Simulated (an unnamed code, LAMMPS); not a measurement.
# Liquid Al2O3 at 3000 K (125 atoms): cheaper and dearer calculations compared, part 2 of 3

Aim: see how far forces, energy, pressure and gap of liquid Al2O3 at 3000 K (125 atoms) move when the settings change, and what each change costs. A setting counts as converged where the r.m.s. difference of forces stays under 1 % of the r.m.s. force.

unnamed code; Kohn-Sham DFT, PBE, PAW (set soft_2), plane waves.

The cell: 50 Al and 75 O. The starting topology of bonds comes from the classical model. Only the Γ point is sampled, in a cell whose shortest periodic width is 12 Å.

So far. Step 4 (Cutoff 600 eV): Forces differ from the reference by 0.85 meV/Å r.m.s., 0.029 % of their size, well within a tolerance of 1 %; the energy by -3.7 meV/atom. It took 27 s and 12 cycles; the reference's time can't be set against it, since the two runs asked for unlike analyses. Step 5 (Dispersion D3(BJ)): Forces differ from the reference by 6.8 meV/Å r.m.s., 0.23 % of their size; the pressure by -2.2 GPa.

**6. Cutoff 250 eV**

The basis is cut, and this run measures the price in accuracy. It goes from 420 to 250 eV.

This step: Kohn-Sham DFT, PBE, PAW (set soft_2), plane waves (unnamed code).

Input file input.yaml:

```yaml
crystal:
  lattice:
    - [11.5042, 0.0, 0.0]
    - [0.0, 11.5042, 0.0]
    - [0.0, 0.0, 11.5042]
  atoms:
    [... the 125 atom lines of step 3 ...]
kpoints:
  mp_grid: { grid: [1, 1, 1] }
hamiltonian:
  xc: pbe
scf:
  occupations: { method: fermi_dirac, width: 0.05 }
output:
  forces: true
  stress: true
  populations: true
  dos:
    method: { smearing: { sigma: 0.15 } }
    de: 0.1
    projected: { site_lists: { Al: [Al], O: [O] } }
  eigenvalues: true
basis:
  ecutwfc: "250 eV"
```

Launch:

```sh
dft run input.yaml --threads 8 --pin off --max-ram 15872MiB --backend cpu --events-out ev --progress --plain --runs-dir out
```

Numbers of over 12 decimals in the logs are rounded to 6 here.

Output:

```text
Warning: basis.ecutwfc = 250 eV is below the records' recommended 420 eV, and the density's cutoff is lower with it unless basis.ecutrho_ratio is high enough to keep the records' density cutoff: compare with a run at a higher cutoff
[...]
Crystal: 125 atoms, lattice volume = 1522.542 Å³
Basis set: ecut = 250 eV, 13613 PW (Γ), exchange–correlation on 120×120×120 points (8 copies of the dense FFT grid, shifted against one another)
Bands: 425, of which v1, the nominal top of the filled ones, is band 300 counted from 1 (299 counted from 0)
Symmetry: 1 space group operations
[...]
k-points: 1
[...]
SCF iter   1: F=—  HF=-69373.798468 eV  |F-HF|=—  |Δ(HF+E_count)|=         —  Δρ=5.29e-2  dr2=1.40e1  ethr=1.77e-3  ⟨swp⟩=6.0  Hψ=1893  notcnv=0  defer=41
[...]
SCF iter  13: F=-69370.968540 eV  HF=-69370.968540 eV  |F-HF|=2.24e-8  |Δ(HF+E_count)|=   6.48e-9  Δρ=1.34e-6  dr2=2.71e-8  ethr=1.67e-11  ⟨swp⟩=14.0  Hψ=2159  notcnv=0
SCF 1 converged in 13 iterations: F = -69370.968540 eV  dr2 = 2.71e-8
[...]
SCF converged after 13 iterations
Free energy (F): -69370.968540 eV
[...]
Internal energy: -69370.960247 eV  (E = F + TS)
E sigma→0 (E₀):  -69370.964393 eV
Entropy (-TS):   -0.008293 eV (-0.066 meV/atom)
Fermi energy:    5.741369 eV
[...]
--- Forces (eV/Å), atoms counted from 1 ---
  atom   1  Al     1.49875220     1.73877862    -3.32170543
  atom   2  Al    -1.16357881     3.28776788     0.24939365
  atom   3  Al     1.33404293    -4.02279204     0.07519376
  atom   4  Al    -2.36332476     3.57289671     3.31933461
  atom   5  Al    -0.49219904    -2.64078401     1.74459966
  atom   6  Al    -8.59150121    -1.14220623     0.29963445
  atom   7  Al    -0.79822800     1.60623476    -1.83001614
  atom   8  Al     1.61862407    -0.30241485    -2.35208318
  atom   9  Al     0.71173681     4.17686668     5.74687124
  atom  10  Al    -1.82443853     1.18657573     1.42043572
  atom  11  Al    -2.05658402     1.38499852     1.16678032
  atom  12  Al     1.87344721     7.12223735     1.53972695
  atom  13  Al    -2.04648058    -0.26527407     0.08395113
  atom  14  Al     0.01014903     0.06560679     3.56533178
[...]
atom 124  O     -0.79093057    -1.49324252     0.04079865
  atom 125  O      1.75508905    -0.42427818    -0.35393062
  max |Σ_I F_I| component: 3.95e-3 eV/Å
--- Stress (GPa, compression-positive) ---
        9.419309       1.636514       2.802203
        1.636517       9.597821      -0.532136
        2.802211      -0.532131      11.533150
  P = ⅓ Tr σ = 10.1834 GPa (101.834 kbar)
--- Band table (eV) ---
[...]
--- Löwdin populations: 125 sites ---
  site symbol       q [e]
     0     Al      1.6460
     1     Al      1.6508
     2     Al      1.6274
[...]
124      O      6.8060
  spilling = 0.007700 (of n_electrons = 600.000000)
```

Run time: 9.9 s. Hardware: 8 threads of Arm Neoverse V2, shared host; peak memory 1.2 GiB; 72 s of CPU time.

The program notes that the cutoff lies under the one recommended for these potentials.

Forces differ from the reference by 212 meV/Å r.m.s., 7.2 % of their size, far over a tolerance of 1 %; the energy by +1164 meV/atom, the pressure by +2.2 GPa and the gap by -0.071 eV. The setting is coarser than the default on purpose.

**7. Functional LDA**

LDA has no gradient correction and tends to overbind.

This step: Kohn-Sham DFT, LDA, PAW (set soft_2), plane waves (unnamed code).

Changes to input.yaml since step 6:

```diff
@@ -10,3 +10,3 @@
 hamiltonian:
-  xc: pbe
+  xc: lda
 scf:
@@ -22,3 +22 @@
   eigenvalues: true
-basis:
-  ecutwfc: "250 eV"
```

Output:

```text
[...]
Crystal: 125 atoms, lattice volume = 1522.542 Å³
Basis set: ecut = 420 eV, 29711 PW (Γ)
Bands: 425, of which v1, the nominal top of the filled ones, is band 300 counted from 1 (299 counted from 0)
Symmetry: 1 space group operations
[...]
k-points: 1
[...]
SCF iter   1: F=—  HF=-67381.895798 eV  |F-HF|=—  |Δ(HF+E_count)|=         —  Δρ=1.44e-2  dr2=3.16e0  ethr=1.77e-3  ⟨swp⟩=6.0  Hψ=1908  notcnv=0  defer=45
[...]
SCF iter  11: F=—  HF=-67380.990370 eV  |F-HF|=—  |Δ(HF+E_count)|=   1.17e-7  Δρ=4.29e-6  dr2=3.27e-7  ethr=3.87e-10  ⟨swp⟩=2.0  Hψ=537  notcnv=0  defer=115
SCF iter  12: F=-67380.990370 eV  HF=-67380.990370 eV  |F-HF|=1.84e-8  |Δ(HF+E_count)|=   1.94e-8  Δρ=1.89e-6  dr2=7.35e-8  ethr=1.67e-11  ⟨swp⟩=14.0  Hψ=2226  notcnv=0
SCF 1 converged in 12 iterations: F = -67380.990370 eV  dr2 = 7.35e-8
[...]
SCF converged after 12 iterations
Free energy (F): -67380.990370 eV
[...]
Internal energy: -67380.983397 eV  (E = F + TS)
E sigma→0 (E₀):  -67380.986884 eV
Entropy (-TS):   -0.006973 eV (-0.056 meV/atom)
Fermi energy:    5.358536 eV
[...]
Σ components = -67380.990370   (vs F -67380.990370, Δ=0.00e0)
--- Forces (eV/Å), atoms counted from 1 ---
  atom   1  Al     1.18269970     1.20266899    -3.34822892
  atom   2  Al    -1.14382379     2.83102311     0.45430284
  atom   3  Al     1.22779655    -3.17057059     0.02139504
  atom   4  Al    -2.65821932     3.92774541     3.25367726
[...]
atom 125  O      1.94325434    -0.31540016    -0.51272180
  max |Σ_I F_I| component: 1.34e-4 eV/Å
--- Stress (GPa, compression-positive) ---
       -0.687138       1.730639       2.464727
        1.730639      -0.374269      -0.354073
        2.464727      -0.354072       1.700438
  P = ⅓ Tr σ = 0.2130 GPa (2.130 kbar)
--- Band table (eV) ---
[...]
--- Löwdin populations: 125 sites ---
  site symbol       q [e]
     0     Al      1.7097
     1     Al      1.7321
     2     Al      1.7013
[...]
124      O      6.7480
  spilling = 0.009259 (of n_electrons = 600.000000)
```

Run time: 16 s. Hardware: 8 threads; peak memory 1.9 GiB; 2 min of CPU time.

Forces differ from the reference by 190 meV/Å r.m.s., 6.4 % of their size; the pressure by -7.7 GPa and the gap by -0.052 eV.

**8. Functional HSE06**

HSE06 mixes in a quarter of exact exchange at short range, which counters self-interaction, at a higher cost.

This step: Kohn-Sham DFT, HSE06, PAW (set soft_2), plane waves (unnamed code).

input.yaml, the sections that differ from step 7:

```yaml
hamiltonian:
  xc: hse06
output:
  forces: true
  stress: true
  populations: intrinsic
  dos:
    method: { smearing: { sigma: 0.1 } }
    de: 0.1
    projected: { site_lists: { Al: [Al], O: [O] } }
  eigenvalues: true
# crystal, kpoints, scf: as in step 7
```

Output:

```text
Warning: output.stress: scf.convergence.dr2_threshold = 1e-7 eV (the SCF's general default) is looser than the 1.6e-9 eV advised for a printed stress (1e-10 eV for each atom of the cell: 125, of which 16 are counted). What an SCF threshold leaves in a stress goes as its square root, and in the free energy as the threshold itself, and one threshold admits the most on a small cell: [...]
Warning: output.stress: scf.exx.energy_threshold = 1e-6 eV is looser than the 1.6e-7 eV advised for a stress under a hybrid functional (1e-8 eV for each atom of the cell: 125, of which 16 are counted). Every SCF of the exchange loop can meet its threshold on dr2 while the loop round them stops early: [...]
exact exchange: scf.exx.singularity resolves to wigner_seitz, which cuts the screened interaction at the faces of the exchange supercell's Wigner-Seitz cell, so that each pair interacts once, at the shortest of its separations (the periodic images that this leaves out come, [...]
[...]
Crystal: 125 atoms, lattice volume = 1522.542 Å³
Basis set: ecut = 420 eV, 29711 PW (Γ), exchange–correlation on 160×160×160 points (8 copies of the dense FFT grid, shifted against one another)
Bands: 425, of which v1, the nominal top of the filled ones, is band 300 counted from 1 (299 counted from 0)
Symmetry: 1 space group operations
[...]
k-points: 1
[...]
SCF iter   1: F=—  HF=-69516.456040 eV  |F-HF|=—  |Δ(HF+E_count)|=         —  Δρ=4.88e-3  dr2=5.85e-1  ethr=1.77e-3  ⟨swp⟩=14.0  Hψ=2437  notcnv=0
[...]
SCF iter   7: F=—  HF=-69516.389574 eV  |F-HF|=—  |Δ(HF+E_count)|=   1.25e-4  Δρ=9.71e-5  dr2=1.17e-4  ethr=7.41e-8  ⟨swp⟩=6.0  Hψ=781  notcnv=0  defer=3
SCF iter   8: F=-69516.389620 eV  HF=-69516.389615 eV  |F-HF|=5.26e-6  |Δ(HF+E_count)|=   4.08e-5  Δρ=4.33e-5  dr2=2.27e-5  ethr=1.95e-8  ⟨swp⟩=6.0  Hψ=780  notcnv=0  defer=3
SCF 1 stopped early in 8 iterations: F = -69516.389620 eV  dr2 = 2.27e-5
[...]
Exchange kernel: α = 0.2500, screened, ω = 0.2079 Å⁻¹, Wigner–Seitz truncation, v(0) = 965.0805 eV·Å³, q-mesh 1×1×1, nearest image of the exchange supercell L = 11.50 Å, pair-density grid 60×60×60, without the augmentation charges, whose exchange is taken in its separable form (sized by the pseudopotential files, [...]
Frozen-core exchange: fock
SCF iter   1: F=—  HF=-69524.890482 eV  |F-HF|=—  |Δ(HF+E_count)|=         —  Δρ=7.70e-3  dr2=1.20e0  ethr=3.78e-8  ⟨swp⟩=20.0  Hψ=3043  notcnv=5
[...]
SCF iter   7: F=—  HF=-69524.758108 eV  |F-HF|=—  |Δ(HF+E_count)|=   4.10e-3  Δρ=3.14e-4  dr2=1.36e-3  ethr=3.78e-8  ⟨swp⟩=7.0  Hψ=1427  notcnv=0  defer=3
SCF iter   8: F=-69524.757773 eV  HF=-69524.757800 eV  |F-HF|=2.68e-5  |Δ(HF+E_count)|=   3.09e-4  Δρ=3.92e-5  dr2=5.09e-5  ethr=3.78e-8  ⟨swp⟩=5.0  Hψ=1006  notcnv=0
SCF 2 stopped early in 8 iterations: F = -69524.757773 eV  dr2 = 5.09e-5
  Residual-converged pass: ⟨swp⟩=4.0  Hψ=1161  notcnv=0  max |occ|·‖R‖ = 4.5e-6 eV (tolerance 6.7e-6 eV)  dr2=5.13e-5  dr2_onsite=1.50e-6  max |Δocc| = 4.0e-14
[...]
hybrid outer 1: dexx = +2.947e-1 eV, tail = 3.17e-4 eV
[...]
Frozen-core exchange: fock
SCF iter   1: F=—  HF=-69524.755038 eV  |F-HF|=—  |Δ(HF+E_count)|=         —  Δρ=4.88e-5  dr2=3.41e-5  ethr=2.64e-7  ⟨swp⟩=19.0  Hψ=1250  notcnv=0
[...]
SCF iter   6: F=—  HF=-69524.755039 eV  |F-HF|=—  |Δ(HF+E_count)|=   4.91e-8  Δρ=1.38e-6  dr2=2.32e-8  ethr=5.10e-12  ⟨swp⟩=6.0  Hψ=1215  notcnv=0  defer=18
SCF iter   7: F=-69524.755039 eV  HF=-69524.755039 eV  |F-HF|=3.49e-10  |Δ(HF+E_count)|=   5.91e-9  Δρ=3.18e-7  dr2=1.11e-9  ethr=3.67e-12  ⟨swp⟩=5.0  Hψ=825  notcnv=0  defer=14
SCF 3 converged in 7 iterations: F = -69524.755039 eV  dr2 = 1.11e-9
[...]
hybrid outer 2: dexx = +4.291e-6 eV, tail = 4.58e-8 eV, Δε = 5.50e-3 eV (about 7.18e-5 eV left of the loop's levels), ΔF = 3.73e-3 eV/Å (tail 2.34e-4)
hybrid SCF converged: 2 outer / 15 inner (+8 warm-up), last move |dexx| = 4.29e-6 eV, tail = 4.58e-8 eV
Stability not checked: this state was not tested for a lower state beside it, because the functional holds exact exchange (a hybrid, or Hartree-Fock), whose exchange loop this test does not read (fock_operator; see scf.lower_state_search)
Free energy (F): -69524.755039 eV
Frozen-core exchange: fock
[...]
Internal energy: -69524.755039 eV  (E = F + TS)
E sigma→0 (E₀):  -69524.755039 eV
Entropy (-TS):   -0.000000 eV (-0.000 meV/atom)
Fermi energy:    5.401784 eV
[...]
Σ components = -69524.755039   (vs F -69524.755039, Δ=1.46e-11)
--- Forces (eV/Å), atoms counted from 1 ---
  atom   1  Al     1.24066057     1.25824634    -3.61241108
  atom   2  Al    -1.40369328     2.91894262     0.46661790
  atom   3  Al     1.25307432    -3.34044181    -0.03173787
  atom   4  Al    -2.60668550     4.14290815     3.41246302
[...]
atom 125  O      2.14525692    -0.38993232    -0.56189551
  max |Σ_I F_I| component: 8.77e-5 eV/Å
--- Stress (GPa, compression-positive) ---
        1.834364       1.822076       2.577074
        1.822074       2.081272      -0.335320
        2.577079      -0.335317       4.289674
  P = ⅓ Tr σ = 2.7351 GPa (27.351 kbar)
--- Band table (eV) ---
[...]
--- intrinsic populations: 125 sites ---
  site symbol       q [e]
     0     Al      1.6032
     1     Al      1.6541
     2     Al      1.6045
[...]
124      O      6.8813
  spilling = -0.000000 (of n_electrons = 600.000000)
```

It took 4.1 min on 8 threads; peak memory 5.4 GiB.

The program notes that the exchange threshold is loose for the stress and the SCF threshold is loose for the stress.

Forces differ from the reference by 192 meV/Å r.m.s., 6.5 % of their size; the pressure by -5.2 GPa and the gap by +1.4 eV. It took 4.1 min and 23 cycles; the reference's time can't be set against it, since the two runs asked for unlike analyses.

The run gave:

| Item | Value |
| --- | --- |
| free energy | -69524.7550 eV |
| free energy per atom | -556.1980 eV/atom |
| SCF cycles | 23 |
| pressure | 2.735 GPa |
| r.m.s. force component | 2.953 eV/Å |
| longest force | 13.77 eV/Å |
| Fermi energy | 5.402 eV |
| gap (highest filled to lowest empty level) | 1.948 eV |

Length of the force by element and coordination:

| element | coordination | atoms | mean length of the force (eV/Å) | spread | least | most |
| --- | --- | --- | --- | --- | --- | --- |
| Al | all | 50 | 4.74 | 2.86 | 1.03 | 13.2 |
| Al | 2 | 1 | 9.07 | 0 | 9.07 | 9.07 |
| Al | 3 | 20 | 4.75 | 2.77 | 1.03 | 10.8 |
| Al | 4 | 26 | 4.61 | 2.86 | 1.03 | 13.2 |
| Al | 5 | 3 | 4.36 | 2.87 | 1.52 | 8.30 |
| O | all | 75 | 4 | 2.67 | 0.765 | 13.8 |
| O | 1 | 3 | 2.74 | 1.24 | 1.30 | 4.32 |
| O | 2 | 38 | 4.28 | 3.19 | 0.765 | 13.8 |
| O | 3 | 34 | 3.80 | 2.00 | 0.819 | 10.3 |

Intrinsic-atomic-orbital charges by element and coordination:

| element | coordination | atoms | mean charge (e) | spread | least | most |
| --- | --- | --- | --- | --- | --- | --- |
| Al | all | 50 | 1.40 | 0.037 | 1.30 | 1.51 |
| Al | 2 | 1 | 1.39 | 0 | 1.39 | 1.39 |
| Al | 3 | 20 | 1.41 | 0.042 | 1.36 | 1.51 |
| Al | 4 | 26 | 1.39 | 0.0283 | 1.30 | 1.43 |
| Al | 5 | 3 | 1.36 | 0.0326 | 1.34 | 1.41 |
| O | all | 75 | -0.931 | 0.0312 | -0.990 | -0.862 |
| O | 1 | 3 | -0.940 | 0.051 | -0.983 | -0.868 |
| O | 2 | 38 | -0.938 | 0.0278 | -0.990 | -0.884 |
| O | 3 | 34 | -0.923 | 0.0305 | -0.988 | -0.862 |

Density of states as counts of states in windows of 1 eV (from the Fermi level), total and the larger projections:

| from (eV) | to (eV) | total | O p | Al p | Al s |
| --- | --- | --- | --- | --- | --- |
| -18 | -17 | 2.4 | 0.0 | 0.3 | 0.1 |
| -17 | -11 | 0.0 | 0.0 | 0.0 | 0.0 |
| -11 | -10 | 5.8 | 4.5 | 0.4 | 0.8 |
| -10 | -9 | 25.1 | 19.0 | 2.1 | 3.3 |
| -9 | -8 | 39.3 | 30.8 | 3.8 | 3.6 |
| -8 | -7 | 50.5 | 40.7 | 5.7 | 2.8 |
| -7 | -6 | 62.2 | 52.1 | 6.7 | 1.7 |
| -6 | -5 | 66.7 | 58.0 | 5.6 | 1.2 |
| -5 | -4 | 65.4 | 58.9 | 3.9 | 0.8 |
| -4 | -3 | 70.4 | 65.1 | 3.0 | 0.6 |
| -3 | -2 | 42.2 | 39.7 | 1.2 | 0.3 |
| -2 | -1 | 19.9 | 18.6 | 0.6 | 0.1 |
| -1 | 0 | 2.6 | 2.4 | 0.1 | 0.0 |
| 0 | 1 | 1.1 | 0.1 | 0.1 | 0.6 |
| 1 | 2 | 1.1 | 0.1 | 0.2 | 0.6 |
| 2 | 3 | 9.7 | 1.9 | 3.4 | 3.0 |
| 3 | 4 | 16.0 | 3.0 | 6.0 | 4.6 |
| 4 | 5 | 25.5 | 4.3 | 11.8 | 5.5 |

Between -25 and -18 eV lie 148 more states.

The levels nearest the highest filled one (over half full), pooled over k-points and spins:

| level less the highest filled one (eV) | occupation |
| --- | --- |
| -0.515 | 2 |
| -0.381 | 2 |
| -0.328 | 2 |
| -0.165 | 2 |
| -0.0404 | 2 |
| 0 | 2 |
| 1.95 | 0 |
| 3.04 | 0 |
| 3.25 | 0 |
| 3.39 | 0 |
| 3.57 | 0 |
| 3.93 | 0 |

**9. Support functions high**

The cell is solved in localised support functions. Besides, the program derives a nominal cutoff of 631 eV for this run, against the reference's 420.

This step: Kohn-Sham DFT, PBE, PAW (set soft_2), localised support functions (high) (unnamed code).

input.yaml, the sections that differ from step 8:

```yaml
hamiltonian:
  xc: pbe
scf:
  occupations: { method: fermi_dirac, width: 0.05 }
  eigensolver: { kind: { support_functions: { accuracy: high } } }
  max_iter: 150
output:
  forces: true
  stress: true
  populations: true
  dos:
    method: { smearing: { sigma: 0.15 } }
    de: 0.1
    projected: { site_lists: { Al: [Al], O: [O] } }
  eigenvalues: true
# crystal, kpoints: as in step 8
```

Output:

```text
Warning: scf.eigensolver.kind.support_functions: disabling space-group detection — the functions' gradient is summed over unrotated k-points, so no spatial operation reduces the k-mesh or symmetrises the density; time reversal is kept, so that k and −k are solved as one point where they differ and the mesh holds both, and exact exchange and, on two spinor components, a DFT+U term hold to it where the run has them: [...]
Warning: basis.ecutwfc = 631 eV, auto-derived: no grid that the accuracy of the support functions lays serves the files at the lower one that their records recommend; a deck with other species or settings can derive another value
settings of this run that can trade accuracy for cost: scf.eigensolver.kind.support_functions [...]
[...]
Crystal: 125 atoms, lattice volume = 1522.542 Å³
Basis set: ecut = 631 eV, 54891 PW (Γ), exchange–correlation on 240×240×240 points (8 copies of the dense FFT grid, shifted against one another)
Bands: 360, of which v1, the nominal top of the filled ones, is band 300 counted from 1 (299 counted from 0)
Symmetry: 1 space group operations
k-points: 1
[...]
SCF iter   1: F=—  HF=-69523.353463 eV  |F-HF|=—  |Δ(HF+E_count)|=         —  Δρ=1.37e-1  dr2=3.05e2  ethr=1.00e-1
[...]
SCF iter  18: F=—  HF=-69517.084734 eV  |F-HF|=—  |Δ(HF+E_count)|=   4.20e-4  Δρ=1.08e-6  dr2=2.59e-8  ethr=9.75e-12  κ⁻¹=2.5e-4(r=7)
SCF iter  19: F=-69517.084961 eV  HF=-69517.084961 eV  |F-HF|=3.43e-9  |Δ(HF+E_count)|=   2.27e-4  Δρ=6.64e-7  dr2=1.05e-8  ethr=4.32e-12
SCF 1 converged in 19 iterations: F = -69517.087602 eV  dr2 = 1.05e-8
[...]
output.dos: on the support functions the solved levels are converged up to 4.717 eV from the Fermi level, so that the curves end at 3.822 eV, below the run's highest bands: a larger scf.n_extra_bands or scf.max_iter (beside forces or a stress its default or more) can extend them
SCF converged after 19 iterations
[...]
Free energy (F): -69517.087602 eV
[...]
Internal energy: -69517.083137 eV  (E = F + TS)
E sigma→0 (E₀):  -69517.085369 eV
Entropy (-TS):   -0.004465 eV (-0.036 meV/atom)
Fermi energy:    5.780119 eV
[...]
Σ components = -69517.087602   (vs F -69517.087602, Δ=0.00e0)
--- Forces (eV/Å), atoms counted from 1 ---
  atom   1  Al     1.20506031     1.40563482    -3.21362999
  atom   2  Al    -1.17197136     2.96637357     0.34639999
  atom   3  Al     1.33321245    -3.41730901     0.10966812
  atom   4  Al    -2.77826953     3.88183813     3.38383333
[...]
atom 125  O      1.96099070    -0.26608533    -0.33982734
  max |Σ_I F_I| component: 3.92e-4 eV/Å
--- Stress (GPa, compression-positive) ---
        7.181383       1.741452       2.663271
        1.741451       7.295707      -0.408775
        2.663278      -0.408772       9.389399
  P = ⅓ Tr σ = 7.9555 GPa (79.555 kbar)
--- Band table (eV) ---
[...]
--- Löwdin populations: 125 sites ---
  site symbol       q [e]
     0     Al      1.6742
     1     Al      1.6917
     2     Al      1.6618
[...]
124      O      6.7748
  spilling = 0.009068 (of n_electrons = 600.000000)
[...]
```

Run time: 9 min. Hardware: 8 threads; peak memory 13 GiB; 71 min of CPU time.

The program notes that the band table was not solved further than the SCF left it and it switched symmetry off.

Keys that differ from the reference: support_functions.accuracy = "high" and scf.max_iter = 150.

Forces differ from the reference by 1.1 meV/Å r.m.s., 0.037 % of their size, well within a tolerance of 1 %; the energy by -4.8 meV/atom. It took 9 min and 19 cycles; the reference's time can't be set against it, since the two runs asked for unlike analyses.

(Part 2 of 3 ends here.)

[Logs are printed without paths, hosts, clocks, repeated set-up lines and the standing remarks that a program may print on its own settings, such as how far it seeks lower states.]

[Hosts, paths, dates, database ids (printed as entryN), source tags and the programs' standing remarks are cut or masked in the printed files.]
